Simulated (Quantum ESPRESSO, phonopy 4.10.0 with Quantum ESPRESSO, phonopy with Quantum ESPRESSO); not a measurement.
## WSe2, 3 layers: zone-centre modes from displaced atoms

Is this structure of WSe2, 3 layers stable at the zone centre?

Program: Quantum ESPRESSO 7.5. Level of theory: DFT LDA, plane waves, GBRV ultrasoft pseudopotentials (first level). Results are calculated unless marked as measured.

This is a report of a sequence of runs, with most program output left out.

**1. The structure**

The cell holds 9 atoms: 3 W and 6 Se. Its edges and angles: a = 3.280 Å, b = 3.280 Å, c = 31.320 Å, α = 90.0°, β = 90.0°, γ = 120.0°. Vacuum lies along c.

As a file:

```
W Se
1.0
     1.64000   -2.84056    0.00000
     1.64000    2.84056    0.00000
     0.00000    0.00000   31.32000
W Se
3 6
Direct
  0.33333 0.66667 0.29310
  0.66667 0.33333 0.50000
  0.33333 0.66667 0.70690
  0.66667 0.33333 0.34674
  0.66667 0.33333 0.23946
  0.33333 0.66667 0.55364
  0.33333 0.66667 0.44636
  0.66667 0.33333 0.76054
  0.66667 0.33333 0.65326
```

**2. Relaxing the cell, Quantum ESPRESSO LDA**

A level has its own equilibrium cell, which is sought here; levels that aren't relaxed below take the first one's cell. Plane waves with GBRV ultrasoft potentials: the basis doesn't move with the atoms and converges with the cutoff.

File relax.py:

```python
import os
import numpy as np
from ase.io import read, write
from ase.calculators.espresso import Espresso, EspressoProfile
from ase.constraints import FixSymmetry
from ase.optimize import BFGS
from ase.filters import FrechetCellFilter

def calculator(label):
    return Espresso(profile=EspressoProfile(command='mpirun -n 16 pw.x -nk 16', pseudo_dir=os.path.abspath('pseudo')), directory=label,
                    pseudopotentials={'W': 'W.upf', 'Se': 'Se.upf'}, kpts=(9, 9, 1),
                    input_data=dict(ecutwfc=54.0, ecutrho=324.0, occupations='smearing', smearing='gaussian', degauss=0.002, conv_thr=1e-10,
                                    mixing_beta=0.7, electron_maxstep=200, tprnfor=True, tstress=True))

atoms = read('POSCAR')
atoms.set_constraint(FixSymmetry(atoms, symprec=1e-3))
atoms.calc = calculator('relax')
opt = BFGS(FrechetCellFilter(atoms, mask=[1, 1, 0, 0, 0, 1]), trajectory='relax.traj')
if not opt.run(fmax=0.002, steps=80):
    raise RuntimeError('relaxation not converged')
print('cell', atoms.cell.cellpar().round(4), 'volume per atom', round(atoms.get_volume() / len(atoms), 4))
```

File POSCAR:

```
W  Se
 1.0000000000000000
     1.6399999999999999   -2.8405633244129582    0.0000000000000000
     1.6399999999999999    2.8405633244129582    0.0000000000000000
     0.0000000000000000    0.0000000000000000   31.3200000000000003
 W   Se 
   3   6
Direct
  0.3333333333333333  0.6666666666666666  0.2931034482758620
  0.6666666666666666  0.3333333333333333  0.5000000000000000
  0.3333333333333333  0.6666666666666666  0.7068965517241380
  0.6666666666666666  0.3333333333333333  0.3467432950191571
  0.6666666666666666  0.3333333333333333  0.2394636015325671
  0.3333333333333333  0.6666666666666666  0.5536398467432950
  0.3333333333333333  0.6666666666666666  0.4463601532567050
  0.6666666666666666  0.3333333333333333  0.7605363984674330
  0.6666666666666666  0.3333333333333333  0.6532567049808430
```

On the command line:

```sh
$ python relax.py
```

Elapsed: 12 min, on 16 MPI ranks of Arm Neoverse V1, shared host; 3.3 h of CPU time.

Step by step:

| step | energy less that of the first step (eV) | largest force (eV/Å) | volume (Å³) |
| --- | --- | --- | --- |
| 1 | 0.0000 | 0.4427 | 291.81 |
| 2 | -0.0165 | 0.3104 | 291.40 |
| 3 | -0.0389 | 0.0849 | 289.93 |
| 4 | -0.0401 | 0.0760 | 289.75 |
| 5 | -0.0493 | 0.1548 | 286.98 |
| 6 | -0.0503 | 0.0919 | 286.42 |
| 7 | -0.0506 | 0.0142 | 286.14 |
| 8 | -0.0506 | 0.0115 | 286.16 |
| 9 | -0.0507 | 0.0240 | 286.21 |
| 10 | -0.0507 | 0.0405 | 286.28 |
| 11 | -0.0509 | 0.0640 | 286.38 |
| 12 | -0.0513 | 0.0886 | 286.50 |
| 13 | -0.0519 | 0.0994 | 286.61 |
| 14 | -0.0525 | 0.0725 | 286.61 |
| 15 | -0.0529 | 0.0475 | 286.49 |
| 16 | -0.0530 | 0.0233 | 286.39 |
| 17 | -0.0530 | 0.0124 | 286.37 |
| 18 | -0.0530 | 0.0067 | 286.38 |
| 19 | -0.0530 | 0.0011 | 286.41 |

| cell as run | before | after | change |
| --- | --- | --- | --- |
| a (Å) | 3.280 | 3.249 | -0.9 % |
| b (Å) | 3.280 | 3.249 | -0.9 % |

The atoms that moved most (Å, along periodic axes as changes of fractional coordinates times the final cell, across vacuum about the mean position):

| atom | dx | dy | dz | length |
| --- | --- | --- | --- | --- |
| Se8 | 0.000 | 0.000 | -0.092 | 0.092 |
| Se5 | 0.000 | 0.000 | 0.092 | 0.092 |
| W1 | 0.000 | 0.000 | 0.078 | 0.078 |
| W3 | 0.000 | 0.000 | -0.078 | 0.078 |
| Se9 | 0.000 | 0.000 | -0.068 | 0.068 |
| Se4 | 0.000 | 0.000 | 0.068 | 0.068 |
| Se7 | 0.000 | 0.000 | 0.010 | 0.010 |
| Se6 | 0.000 | 0.000 | -0.010 | 0.010 |

The relaxed structure:

```xyz
9
Lattice="1.6247 -2.8141 0.0000 1.6247 2.8141 0.0000 0.0000 0.0000 31.3200" Properties=species:S:1:pos:R:3
W     1.6247    0.9380    9.2580
W     1.6247   -0.9380   15.6600
W     1.6247    0.9380   22.0620
Se    1.6247   -0.9380   10.9281
Se    1.6247   -0.9380    7.5916
Se    1.6247    0.9380   17.3297
Se    1.6247    0.9380   13.9903
Se    1.6247   -0.9380   23.7284
Se    1.6247   -0.9380   20.3919
```

Worked out from the results:

```yaml
area_per_atom: 1.016 Å²
```

The cutoff is raised for this step, since the stress converges more slowly than the forces and a low one would shrink the cell.

**3. Forces on displaced atoms, Quantum ESPRESSO LDA (own cell)**

At the zone centre all cells move alike, so single atoms of the unit cell are moved, by 0.02 Å along the few directions that symmetry leaves unlike. In this tall cell the chosen directions point almost along c, so the in-plane shifts are only some thousandths of an Å and the in-plane and shear modes carry more noise.

File forces.py:

```python
import os
import numpy as np
from ase.io import read, write
from ase.calculators.espresso import Espresso, EspressoProfile
from glob import glob

def calculator(label):
    return Espresso(profile=EspressoProfile(command='mpirun -n 16 pw.x -nk 16', pseudo_dir=os.path.abspath('pseudo')), directory=label,
                    pseudopotentials={'W': 'W.upf', 'Se': 'Se.upf'}, kpts=(9, 9, 1),
                    input_data=dict(ecutwfc=40.0, ecutrho=240.0, occupations='smearing', smearing='gaussian', degauss=0.002, conv_thr=1e-10,
                                    mixing_beta=0.7, electron_maxstep=200, tprnfor=True, tstress=False))

forces = []
for name in sorted(glob('POSCAR-*')):
    atoms = read(name, format='vasp')
    atoms.calc = calculator(name.replace('POSCAR', 'disp'))
    forces.append(atoms.get_forces())
    print(name, 'energy', round(atoms.get_potential_energy(), 6), 'eV  largest force', round(float(abs(forces[-1]).max()), 5), 'eV/A', flush=True)
np.save('forces.npy', np.array(forces))
```

File POSCAR:

```
W  Se
 1.0000000000000000
     1.6247453262813487   -2.8141414544793690    0.0000000000000000
     1.6247453262813487    2.8141414544793690    0.0000000000000000
     0.0000000000000000    0.0000000000000000   31.3200000000000003
 W   Se 
   3   6
Direct
  0.3333333333333333  0.6666666666666666  0.2955952000000000
  0.6666666666666666  0.3333333333333333  0.5000000000000000
  0.3333333333333333  0.6666666666666666  0.7044048000000002
  0.6666666666666666  0.3333333333333333  0.3489179000000000
  0.6666666666666666  0.3333333333333333  0.2423893000000000
  0.3333333333333333  0.6666666666666666  0.5533114000000001
  0.3333333333333333  0.6666666666666666  0.4466886000000000
  0.6666666666666666  0.3333333333333333  0.7576107000000000
  0.6666666666666666  0.3333333333333333  0.6510821000000000
```

File displace.py:

```python
import phonopy
from phonopy.interface.calculator import read_crystal_structure, write_supercells_with_displacements

cell, info = read_crystal_structure('POSCAR', interface_mode='vasp')
ph = phonopy.Phonopy(cell, supercell_matrix=[1, 1, 1], primitive_matrix='P')
ph.generate_displacements(distance=0.02)
write_supercells_with_displacements('vasp', ph.supercell, ph.supercells_with_displacements)
ph.save('phonopy_disp.yaml')
print(len(ph.supercells_with_displacements), 'displaced supercells of', len(ph.supercell), 'atoms')
```

On the command line:

```sh
$ python displace.py
$ python forces.py
```

Run time: 10 min. Hardware: 16 MPI ranks.

The largest force components lie between 0.32 and 0.60 eV/Å. The forces are taken at 40 Ry, well under the cutoff of the relaxation, so they carry a larger basis error.

**4. From forces to phonons, Quantum ESPRESSO LDA (own cell)**

Forces over shifts give the constants, symmetry fills in the rest, and the drift of the forces is removed so that the acoustic modes vanish at Γ.

File phonons.py:

```python
import numpy as np
import phonopy

ph = phonopy.load('phonopy_disp.yaml', produce_fc=False, is_nac=False)
f = np.load('forces.npy')
ph.forces = f - f.mean(axis=1, keepdims=True)
ph.produce_force_constants()
ph.symmetrize_force_constants()
ph.run_qpoints([[0, 0, 0]])
print('THz', np.round(ph.qpoints.frequencies[0], 3))
ph.set_irreps([0, 0, 0], degeneracy_tolerance=0.05)
ph.show_irreps()
```

On the command line:

```sh
$ python phonons.py
```

Worked out from the results:

| Item | Value |
| --- | --- |
| highest optical zone-centre mode (no LO-TO term) | 311.7 cm⁻¹ |
| lowest optical zone-centre mode | 12.76 cm⁻¹ |

No LO-TO term; unit eigenvectors of the mass-weighted matrix. The modes at Γ (shares of kinetic energy by element, %):

| mode | frequency (cm⁻¹) | W % | Se % |
| --- | --- | --- | --- |
| 1 | 0.0 | 54 | 46 |
| 2 | 0.0 | 54 | 46 |
| 3 | 0.0 | 54 | 46 |
| 4 | 12.8 | 54 | 46 |
| 5 | 12.8 | 54 | 46 |
| 6 | 19.5 | 54 | 46 |
| 7 | 22.1 | 54 | 46 |
| 8 | 22.1 | 54 | 46 |
| 9 | 33.5 | 54 | 46 |
| 10 | 175.3 | 0 | 100 |
| 11 | 175.3 | 0 | 100 |
| 12 | 176.1 | 0 | 100 |
| 13 | 176.1 | 0 | 100 |
| 14 | 176.6 | 0 | 100 |
| 15 | 176.6 | 0 | 100 |
| 16 | 248.7 | 46 | 54 |
| 17 | 248.7 | 46 | 54 |
| 18 | 249.7 | 46 | 54 |
| 19 | 249.7 | 46 | 54 |
| 20 | 249.7 | 46 | 54 |
| 21 | 249.7 | 46 | 54 |
| 22 | 250.6 | 0 | 100 |
| 23 | 251.7 | 0 | 100 |
| 24 | 252.6 | 0 | 100 |
| 25 | 310.2 | 46 | 54 |
| 26 | 311.7 | 46 | 54 |
| 27 | 311.7 | 46 | 54 |

Displacements in mode 4 (12.8 cm⁻¹), the largest set to 1:
```
W1   0.45  0.99  0.00
W2   0.00  0.00  0.00
W3  -0.45 -0.99  0.00
Se4  0.45  0.99  0.00
Se5  0.45  1.00  0.00
Se6 -0.01 -0.02  0.00
Se7  0.01  0.02  0.00
Se8 -0.45 -1.00  0.00
Se9 -0.45 -0.99  0.00
```

Displacements in mode 27 (311.7 cm⁻¹), the largest set to 1:
```
W1   0.00  0.00  0.84
W2   0.00  0.00  0.00
W3   0.00  0.00 -0.84
Se4  0.00  0.00 -0.96
Se5  0.00  0.00 -1.00
Se6  0.00  0.00 -0.01
Se7  0.00  0.00  0.01
Se8  0.00  0.00  1.00
Se9  0.00  0.00  0.96
```

The lowest optical mode at Γ lies at 13 cm⁻¹. The 6 lowest optical modes, in which whole layers slide or breathe, lie at 13, 19, 22 and 33 cm⁻¹.

**5. The level's own cell, Quantum ESPRESSO PBEsol**

The potential files change with the level, under the same file names as before.

This step: DFT PBEsol, plane waves, GBRV ultrasoft pseudopotentials (Quantum ESPRESSO 7.5).

relax.py is that of step 2.

POSCAR is that of step 3.

On the command line:

```sh
$ python relax.py
```

Elapsed: 15 min, on 16 MPI ranks.

Relaxation path:

| step | energy less that of the first step (eV) | largest force (eV/Å) | volume (Å³) |
| --- | --- | --- | --- |
| 1 | 0.0000 | 0.2846 | 286.41 |
| 2 | -0.0068 | 0.1991 | 286.69 |
| 3 | -0.0166 | 0.0732 | 287.70 |
| 4 | -0.0176 | 0.0894 | 287.93 |
| 5 | -0.0231 | 0.1375 | 289.76 |
| 6 | -0.0250 | 0.0990 | 290.62 |
| 7 | -0.0256 | 0.0392 | 290.90 |
| 8 | -0.0257 | 0.0260 | 290.85 |
| 9 | -0.0258 | 0.0334 | 290.77 |
| 10 | -0.0260 | 0.0568 | 290.65 |
| 11 | -0.0266 | 0.0892 | 290.47 |
| 12 | -0.0277 | 0.1246 | 290.24 |
| 13 | -0.0299 | 0.1599 | 290.01 |
| 14 | -0.0326 | 0.1473 | 289.95 |
| 15 | -0.0349 | 0.1202 | 290.11 |
| 16 | -0.0361 | 0.0897 | 290.28 |
| 17 | -0.0364 | 0.0461 | 290.31 |
| 18 | -0.0366 | 0.0184 | 290.24 |
| 19 | -0.0366 | 0.0060 | 290.18 |
| 20 | -0.0366 | 0.0010 | 290.16 |

| cell as run | before | after | change |
| --- | --- | --- | --- |
| a (Å) | 3.249 | 3.271 | +0.7 % |
| b (Å) | 3.249 | 3.271 | +0.7 % |

The atoms that moved most (Å, along periodic axes as changes of fractional coordinates times the final cell, across vacuum about the mean position):

| atom | dx | dy | dz | length |
| --- | --- | --- | --- | --- |
| Se8 | 0.000 | 0.000 | 0.208 | 0.208 |
| Se5 | 0.000 | 0.000 | -0.208 | 0.208 |
| W1 | 0.000 | 0.000 | -0.200 | 0.200 |
| W3 | 0.000 | 0.000 | 0.200 | 0.200 |
| Se4 | 0.000 | 0.000 | -0.194 | 0.194 |
| Se9 | 0.000 | 0.000 | 0.194 | 0.194 |
| Se7 | 0.000 | 0.000 | -0.006 | 0.006 |
| Se6 | 0.000 | 0.000 | 0.006 | 0.006 |

The relaxed structure:

```xyz
9
Lattice="1.6354 -2.8325 0.0000 1.6354 2.8325 0.0000 0.0000 0.0000 31.3200" Properties=species:S:1:pos:R:3
W     1.6354    0.9442    9.0576
W     1.6354   -0.9442   15.6600
W     1.6354    0.9442   22.2624
Se    1.6354   -0.9442   10.7339
Se    1.6354   -0.9442    7.3837
Se    1.6354    0.9442   17.3359
Se    1.6354    0.9442   13.9841
Se    1.6354   -0.9442   23.9363
Se    1.6354   -0.9442   20.5861
```

Numbers from this step:

| Quantity | Value |
| --- | --- |
| area per atom | 1.029 Å² |

The cutoff is raised for this step, since the stress converges more slowly than the forces and a low one would shrink the cell.

**6. Forces on displaced atoms, Quantum ESPRESSO PBEsol (own cell)**

In this tall cell the chosen directions point almost along c, so the in-plane shifts are only some thousandths of an Å and the in-plane and shear modes carry more noise.

forces.py is that of step 3.

File POSCAR:

```
W  Se
 1.0000000000000000
     1.6353509652987748   -2.8325109601042864    0.0000000000000000
     1.6353509652987748    2.8325109601042864    0.0000000000000000
     0.0000000000000000    0.0000000000000000   31.3200000000000003
 W   Se 
   3   6
Direct
  0.3333333333333333  0.6666666666666666  0.2891959000000001
  0.6666666666666666  0.3333333333333333  0.5000000000000000
  0.3333333333333333  0.6666666666666666  0.7108041000000002
  0.6666666666666666  0.3333333333333333  0.3427170000000000
  0.6666666666666666  0.3333333333333333  0.2357519000000000
  0.3333333333333333  0.6666666666666666  0.5535084000000000
  0.3333333333333333  0.6666666666666666  0.4464916000000000
  0.6666666666666666  0.3333333333333333  0.7642481000000000
  0.6666666666666666  0.3333333333333333  0.6572830000000000
```

displace.py is that of step 3.

On the command line:

```sh
$ python displace.py
$ python forces.py
```

Run time: 11 min. Hardware: 16 MPI ranks; 2.8 h of CPU time.

The largest force components lie between 0.31 and 0.59 eV/Å. The forces are taken at 40 Ry, well under the cutoff of the relaxation, so they carry a larger basis error.

**7. From forces to phonons, Quantum ESPRESSO PBEsol (own cell)**

phonons.py is that of step 4.

On the command line:

```sh
$ python phonons.py
```

Numbers from this step:

```
highest optical zone-centre mode (no LO-TO term) : 308.2 cm⁻¹
lowest optical zone-centre mode                  : 9.63 cm⁻¹
```

No LO-TO term; unit eigenvectors of the mass-weighted matrix. The modes at Γ (shares of kinetic energy by element, %):

| mode | frequency (cm⁻¹) | W % | Se % |
| --- | --- | --- | --- |
| 1 | 0.0 | 54 | 46 |
| 2 | 0.0 | 54 | 46 |
| 3 | 0.0 | 54 | 46 |
| 4 | 9.6 | 54 | 46 |
| 5 | 9.6 | 54 | 46 |
| 6 | 13.4 | 54 | 46 |
| 7 | 17.3 | 54 | 46 |
| 8 | 17.3 | 54 | 46 |
| 9 | 23.7 | 54 | 46 |
| 10 | 173.2 | 0 | 100 |
| 11 | 173.2 | 0 | 100 |
| 12 | 173.6 | 0 | 100 |
| 13 | 173.6 | 0 | 100 |
| 14 | 174.0 | 0 | 100 |
| 15 | 174.0 | 0 | 100 |
| 16 | 245.9 | 46 | 54 |
| 17 | 245.9 | 46 | 54 |
| 18 | 246.6 | 46 | 54 |
| 19 | 246.6 | 46 | 54 |
| 20 | 246.6 | 46 | 54 |
| 21 | 246.6 | 46 | 54 |
| 22 | 247.8 | 0 | 100 |
| 23 | 248.2 | 0 | 100 |
| 24 | 248.5 | 0 | 100 |
| 25 | 307.1 | 46 | 54 |
| 26 | 308.1 | 46 | 54 |
| 27 | 308.2 | 46 | 54 |

The highest optical mode goes from 312 cm⁻¹ in the first level to 308 cm⁻¹, in a cell 1.3 % larger, which alone would push it that way. The 6 lowest optical modes, in which whole layers slide or breathe, lie at 10, 13, 17 and 24 cm⁻¹.

**8. Side by side: Quantum ESPRESSO LDA GBRV ultrasoft 40 (own cell) and Quantum ESPRESSO PBEsol GBRV ultrasoft 40 (own cell)**

Modes are matched by rank at each shared wavevector, so modes of unlike symmetry can be paired where their order differs.

Worked out from the results:

| Property | Result |
| --- | --- |
| root-mean-square difference | 3.87 cm⁻¹ |
| largest difference | 9.74 cm⁻¹ |

The 12 of 24 modes that differ most. Frequencies side by side:

| q (reciprocal lattice) | mode | Quantum ESPRESSO LDA GBRV ultrasoft 40 (own cell) (cm⁻¹) | Quantum ESPRESSO PBEsol GBRV ultrasoft 40 (own cell) (cm⁻¹) |
| --- | --- | --- | --- |
| 0 0 0 | 6 | 19.48 | 13.44 |
| 0 0 0 | 7 | 22.06 | 17.31 |
| 0 0 0 | 8 | 22.06 | 17.31 |
| 0 0 0 | 9 | 33.46 | 23.72 |
| 0 0 0 | 18 | 249.7 | 246.6 |
| 0 0 0 | 19 | 249.7 | 246.6 |
| 0 0 0 | 20 | 249.7 | 246.6 |
| 0 0 0 | 21 | 249.7 | 246.6 |
| 0 0 0 | 23 | 251.7 | 248.2 |
| 0 0 0 | 24 | 252.6 | 248.5 |
| 0 0 0 | 26 | 311.7 | 308.1 |
| 0 0 0 | 27 | 311.7 | 308.2 |

The largest difference on the solved modes is 9.7 cm⁻¹, 3.1 % of the first level's highest frequency, between 33 and 24 cm⁻¹ as paired by rank.

**9. All levels side by side**

Results and cost are set side by side.

Optical modes at the zone centre, no LO-TO term; the CPU times of displaced-cell rows hold their relaxation where they had one. Levels:

| level | volume (Å³/atom) | highest (cm⁻¹) | median (cm⁻¹) | lowest optical (cm⁻¹) | imaginary modes | CPU time (s) |
| --- | --- | --- | --- | --- | --- | --- |
| Quantum ESPRESSO LDA GBRV ultrasoft 40 (own cell) | 31.82 | 311.7 | 212.7 | 12.8 | 0 | 21526 |
| Quantum ESPRESSO PBEsol GBRV ultrasoft 40 (own cell) | 32.24 | 308.2 | 209.9 | 9.6 | 0 | 24140 |

The highest mode spans 308.2 to 311.7 cm⁻¹ over the rows.

**10. Outcome**

* space group after relaxation: P-6m2
* highest and lowest optical mode, Quantum ESPRESSO LDA GBRV ultrasoft 40 (own cell): 312 and 13 cm⁻¹
* highest and lowest optical mode, Quantum ESPRESSO PBEsol GBRV ultrasoft 40 (own cell): 308 and 10 cm⁻¹
* highest optical zone-centre mode (no LO-TO term) (first level): 311.7 cm⁻¹

In words: With Quantum ESPRESSO LDA the optical modes of WSe2 at the zone centre run from 13 to 312 cm⁻¹, so it is stable at Γ. Each in its own relaxed cell, Quantum ESPRESSO PBEsol GBRV ultrasoft 40 misses Quantum ESPRESSO LDA GBRV ultrasoft 40 by 1.2 % of its highest frequency (root mean square). The rigid-layer modes lie at 13, 19, 22 and 33 cm⁻¹ with LDA; 10, 13, 17 and 24 cm⁻¹ with PBEsol. The shear modes among them rest on in-plane shifts of a few thousandths of an Å and are less sure than the breathing modes. Where modes are paired by rank, a crossing of modes can hide larger changes than these shares show. No row of the table has an imaginary mode at the zone centre; other wavevectors were not solved. These are harmonic frequencies at zero temperature: anharmonic shifts and linewidths and thermal expansion are left out. Spin-orbit coupling is left out, which can matter for the heavy elements here. The sheet is repeated along c with vacuum between and no cut of the Coulomb interaction. The slab follows the bulk's usual stacking. Volumes include the vacuum, so their changes are changes of area. Without a dispersion term the binding between layers is left to the functional's own error: LDA binds by chance, gradient-corrected functionals hardly bind.

[Host names and launcher messages were left out of these logs when they were recorded.]

[Logs are printed without paths, hosts, clocks, repeated set-up lines and the standing remarks that a program may print on its own settings, such as how far it seeks lower states.]

[Hosts, paths, dates, database ids (printed as entryN), source tags and the programs' standing remarks are cut or masked in the printed files.]
